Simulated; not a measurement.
Entries from a set of simulations; values are calculated unless marked as measured.

```json
{"subject": "The 1T-NiTe2 monolayer between two gates", "lattice_ang": [[3.6695, 0.0, -0.0], [-1.8347, 3.1779, 0.0], [0.0, 0.0, 35.3693]], "atoms": [["Te", 0.6667, 0.3333, 0.4594], ["Ni", 1.0, 0.0, 0.5], ["Te", 0.3333, 0.6667, 0.5406]], "method": "plane-wave DFT, PBE-D3(BJ), built-in PAW (and 1 further level or step)", "program": "unnamed code", "settings_of_one_run": "cutoff 420 eV, 42×42×1 k-mesh, Fermi-Dirac occupations, smearing width 0.02585 eV, 1 layers, stack 1T-NiTe2 monolayer, gates two, alike, added electrons 0, PAW set soft 2, distance from the layer to a gate 5 Å", "cost": "12 runs, 36 min in all on 4 threads of Arm Neoverse N1, shared host (the runs of this entry)", "notes": "This run has no spin polarisation, although Ni can carry a moment. The main runs have no spin polarisation; a magnetic state could lie lower and would change these results. Spin-orbit coupling is left out, which matters for the bands of elements this heavy.", "results": {"gap_with_uncharged_gates": "none", "gate_voltage_at_10x1e13_holes_per_cm2": "-3.33 V", "fermi_level_shift_at_10x1e13_holes_per_cm2": "-0.05 eV", "gate_voltage_at_10x1e13_electrons_per_cm2": "+3.22 V", "fermi_level_shift_at_10x1e13_electrons_per_cm2": "+0.04 eV", "total_capacitance_near_8x1e13_holes_per_cm2": "4.78 µF/cm²"}}
```

[Logs are printed without paths, hosts, clocks, repeated set-up lines and the standing remarks that a program may print on its own settings, such as how far it seeks lower states.]

[Hosts, paths, dates, database ids (printed as entryN), source tags and the programs' standing remarks are cut or masked in the printed files.]

[Maps of the electrostatic potential energy from the program leave out the sawtooth potential of an applied field or a dipole correction, so their vacuum need not be flat; planar profiles and work functions include it.]
